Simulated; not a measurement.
# A CdSe/CdS heterostructure: alignment and tunnelling, part 5 of 5

Is the second crystal in CdSe/CdS a barrier for electrons, for holes, or both? The lead is CdSe zinc blende(001) and the layer set into it CdS zinc blende(001), on a common net of side 4.2 Å (-4.2 % and +0.0 % against typed lattice constants near PBE's). Layer spacings come from each crystal relaxed along the normal on that net, and the joins take bond lengths estimated from both crystals. The first steps treat the bulk crystals alone. PBEsol has lattice constants of its own, so the true strain differs. A measured valence offset exists (0.42 eV, CdSe higher) and is compared at the end.

PBEsol DFT, plane waves, PAW files (the session's first sound run).

So far. Step 14 (T(E) with relaxed joins, stack CdSe 12 / CdS 8, barrier …): At the listed wavevectors the lead's channels close after -0.27 eV and open again at +0.23 eV (grid energies). At +0.43 eV, 0.2 eV over the upper of these grid energies, the mean transmission is 0.91, and at -0.47 eV it is 0.88. In the worse lead the potential repeats within 6.1 meV, which the program lets pass. Step 15 (Band offsets on the relaxed joins): The valence offset is -0.32 eV.

## (16) A repeat with changed settings: output.transmission.temperature = 77.0

This step: PBEsol DFT, plane waves, PAW files; ballistic transmission by layer matching, the first crystal as both leads; changed: output.transmission.temperature = 77.0.

System of this step: CdSe (12) / CdS (2). The cell holds 14 atoms: 6 Se, 7 Cd and 1 S. Its edges and angles: a = 4.200 Å, b = 4.200 Å, c = 21.864 Å, α = 84.5°, β = 84.5°, γ = 90.0°. Regions: 0: CdSe, 12 atoms (6 Se and 6 Cd); 1: CdS, 2 atoms (1 S and 1 Cd). The structure's axis is c.

This run repeats an earlier one, its twin (the barrier run, CdSe 12 / CdS 2), with one setting changed (output.transmission.temperature; files written aside). It is meant to test how the leads' temperature enters. Where the input is shown as a difference, that is against the step before, not the twin.

Contents of input.yaml:

```yaml
crystal:
  lattice:
    - [4.2, 0.0, 0.0]
    - [0.0, 4.2, 0.0]
    - [2.1, 2.1, 21.6614124639]
  atoms:
    - { symbol: Se, position: [0.5, 0.0, 0.0] }
    - { symbol: Cd, position: [0.4637550575, 0.4637550575, 0.072489885] }
    - { symbol: Se, position: [-0.072489885, 0.427510115, 0.1449797699] }
    - { symbol: Cd, position: [-0.1087348275, -0.1087348275, 0.2174696549] }
    - { symbol: Se, position: [0.3550202301, -0.1449797699, 0.2899595399] }
    - { symbol: Cd, position: [0.3187752876, 0.3187752876, 0.3624494249] }
    - { symbol: Se, position: [-0.2174696549, 0.2825303451, 0.4349393098] }
    - { symbol: Cd, position: [-0.2537145974, -0.2537145974, 0.5074291948] }
    - { symbol: Se, position: [0.2100404601, -0.2899595399, 0.5799190798] }
    - { symbol: Cd, position: [0.1737955176, 0.1737955176, 0.6524089648] }
    - { symbol: Se, position: [-0.3624494249, 0.1375505751, 0.7248988497] }
    - { symbol: Cd, position: [-0.3986943673, -0.3986943673, 0.7973887347] }
    - { symbol: S, position: [0.0699413928, -0.4300586072, 0.8601172143] }
    - { symbol: Cd, position: [0.0373564871, 0.0373564871, 0.9252870259] }
kpoints:
  mp_grid: { grid: [6, 6, 1] }
scf:
  occupations: { method: fermi_dirac, width: 0.02585 }
  max_iter: 120
hamiltonian:
  xc: pbesol
output:
  eigenvalues: true
  transmission:
    leads: [[5, 7]]
    kpoints: [[0.0, 0.0]]
    e_range: [-1.72, 2.18]
    de: 0.05
    temperature: 77.0
  write_potential: true
  write_density: true
  volumetric_format: npy
```

Command:

```console
$ dft run input.yaml --threads 4 --pin off --max-ram 16384MiB --backend cpu --events-out ev --progress --plain --runs-dir out
```

Numbers of over 12 decimals in the logs are rounded to 6 here.

Output:

```text
[...]
Crystal: 14 atoms, lattice volume = 382.107 Å³
Basis set: ecut = 420 eV, 7365 PW (Γ)
Bands: 146, of which v1, the nominal top of the filled ones, is band 121 counted from 1 (120 counted from 0)
Symmetry: 1 space group operations
k-points: 20 of 36 (time reversal used)
[...]
SCF iter   1: F=—  HF=-90726.610463 eV  |F-HF|=—  |Δ(HF+E_count)|=         —  Δρ=4.40e-3  dr2=9.36e-2  ethr=1.77e-3  ⟨swp⟩=5.9  Hψ=10116  notcnv=0  defer=22
[...]
SCF iter   8: F=-90726.584728 eV  HF=-90726.584728 eV  |F-HF|=2.01e-8  |Δ(HF+E_count)|=   2.55e-7  Δρ=2.13e-6  dr2=2.71e-8  ethr=4.13e-11  ⟨swp⟩=8.6  Hψ=11486  notcnv=0
SCF 1 converged in 8 iterations: F = -90726.584728 eV  dr2 = 2.71e-8
[...]
transmission: 4 of 27 steps passed
transmission: 12 of 27 steps passed
transmission: 20 of 27 steps passed
transmission: 27 of 27 steps passed
SCF converged after 8 iterations
Free energy (F): -90726.584728 eV
[...]
Internal energy: -90726.584724 eV  (E = F + TS)
E sigma→0 (E₀):  -90726.584726 eV
Entropy (-TS):   -0.000004 eV (-0.000 meV/atom)
Fermi energy:    7.791415 eV
[...]
--- Band table (eV; the first three rows and the last of 20) ---
  k-point 0: bands = [... 117 lower, 7.1724, 7.3564, 7.5391, 7.5406, 8.0215, 9.5581, 9.5645, 10.6164, ... 21 higher]
  k-point 1: bands = [... 117 lower, 7.0475, 7.1232, 7.1854, 7.4737, 9.1972, 9.6296, 9.8259, 10.8627, ... 21 higher]
  k-point 2: bands = [... 117 lower, 6.7781, 6.9729, 7.1209, 7.2506, 9.8382, 9.9376, 10.2844, 10.3428, ... 21 higher]
  k-point 19: bands = [... 117 lower, 5.4630, 5.4701, 5.4970, 5.5768, 10.3971, 10.6864, 10.7266, 11.1063, ... 21 higher]
--- Transmission ---
  basis      : 149 plane waves across, 27 finite elements along
  points     : 1, as listed
[...]
channels       : 0.000000e0 a spin
[...]
slowest decay  : 0.0483 /Å at (0.0000, 0.0000)
  junction   : crystal 0 to crystal 0, 10.90 to 29.43 Å
    transmission   : 0.000000e0 a spin
[...]
```

Run time: 35 s. Hardware: 4 threads of Arm Neoverse V2, shared host; peak memory 1.7 GiB; 2.3 min of CPU time.

Numbers from this step:

| Quantity | Value |
| --- | --- |
| free energy | -90726.5847 eV |
| Fermi energy | 7.791 eV |
| potential step in the lower lead | 2.1 meV |

One spin. Transmission, mean over the listed wavevectors against energy, zero at the Fermi level:

| energy (eV) | transmission, mean over the listed wavevectors |
| --- | --- |
| -1.72 | 1.93 |
| -1.62 | 2.05 |
| -1.52 | 2.15 |
| -1.42 | 2.22 |
| -1.32 | 2.27 |
| -1.17 | 2.34 |
| -1.07 | 2.37 |
| -0.97 | 2.39 |
| -0.87 | 2.40 |
| -0.77 | 2.41 |
| -0.67 | 2.40 |
| -0.57 | 2.37 |
| -0.47 | 2.31 |
| -0.37 | 1.20 |
| -0.22 | 0.251 |
| -0.12 | 0 |
| -0.02 | 0 |
| 0.08 | 0 |
| 0.18 | 0 |
| 0.28 | 0.999 |
| 0.38 | 0.999 |
| 0.48 | 0.999 |
| 0.58 | 0.999 |
| 0.68 | 0.999 |
| 0.83 | 0.999 |
| 0.93 | 0.999 |
| 1.03 | 0.999 |
| 1.13 | 1.000 |
| 1.23 | 1.000 |
| 1.33 | 1.000 |
| 1.43 | 1.000 |
| 1.53 | 1.000 |
| 1.63 | 1.000 |
| 1.78 | 1.000 |
| 1.88 | 1.000 |
| 1.98 | 0.999 |
| 2.08 | 0.999 |
| 2.18 | 0.998 |

The temperature enters the conductance and not T(E) itself. No conductance was computed here for it to change.

## (17) Outcome

```json
{
 "valence-band offset (barrier less lead)": "-0.406 eV",
 "conduction-band offset (barrier less lead)": "0.0573 eV",
 "valence-band offset, relaxed joins": "-0.322 eV",
 "conduction-band offset, relaxed joins": "0.141 eV"
}
```

What this shows: On joins as laid the valence offset is -0.41 eV and the conduction offset +0.06 eV. The second crystal's gap straddles the lead's (type I), so it is a barrier for electrons and for holes. The offsets join the lowest edges, whatever their valley, so carriers of one wavevector can meet a higher barrier. On relaxed joins the offsets are -0.32 and +0.14 eV, of the same type. Experiment puts the valence edge of CdSe 0.42 eV above that of CdS (optical data on thin nanoplatelets, through their offsets to CdTe; On the Rational Design of Core/(Multi)-Crown Type-II Heteronanoplatelets, 2023). This run gives +0.32 eV, within 0.1 eV of it. Strain and layer thickness needn't match the sample's. A semilocal functional narrows gaps, and that error enters the offsets. The transmission is the mean over the listed wavevectors alone, without spin-orbit coupling.

[Logs are printed without paths, hosts, clocks, repeated set-up lines and the standing remarks that a program may print on its own settings, such as how far it seeks lower states.]

[Hosts, paths, dates, database ids (printed as entryN), source tags and the programs' standing remarks are cut or masked in the printed files.]
